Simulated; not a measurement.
# Calculated records

```
ZrC2: relaxing a made-up structure
1.0
     3.21504    0.00000    0.00000
    -1.60752    2.78430    0.00000
     0.00000    0.00000    3.28850
Zr C
1 2
Direct
  0.00000 0.00000 0.00000
  0.66667 0.33333 0.50000
  0.33333 0.66667 0.50000
# method: DFT, PBE, plane-wave PAW, files of the set soft_1, scalar-relativistic, no spin, cell and ions relaxed at zero pressure; PAW set soft_1 (and 1 further level or step)
# program: unnamed code
# settings of one run: cutoff 420 eV, 10×10×8 k-mesh, Fermi-Dirac occupations, smearing width 0.05 eV, PAW set soft 1
# cost: 2 runs, 4.7 s in all on 4 threads of Arm Neoverse V1, shared host (the runs of this entry)
# notes: Bands cross the Fermi level, so it is a metal or semimetal at this level.
# space group, relaxed: P6/mmm
# conventional cell: a = 3.215, b = 3.215, c = 3.289 Å; α = 90.0°, β = 90.0°, γ = 120.0°
# volume per atom: 9.81 Å³ (guess 9.79)
```

[Logs are printed without paths, hosts, clocks, repeated set-up lines and the standing remarks that a program may print on its own settings, such as how far it seeks lower states.]

[Hosts, paths, dates, database ids (printed as entryN), source tags and the programs' standing remarks are cut or masked in the printed files.]
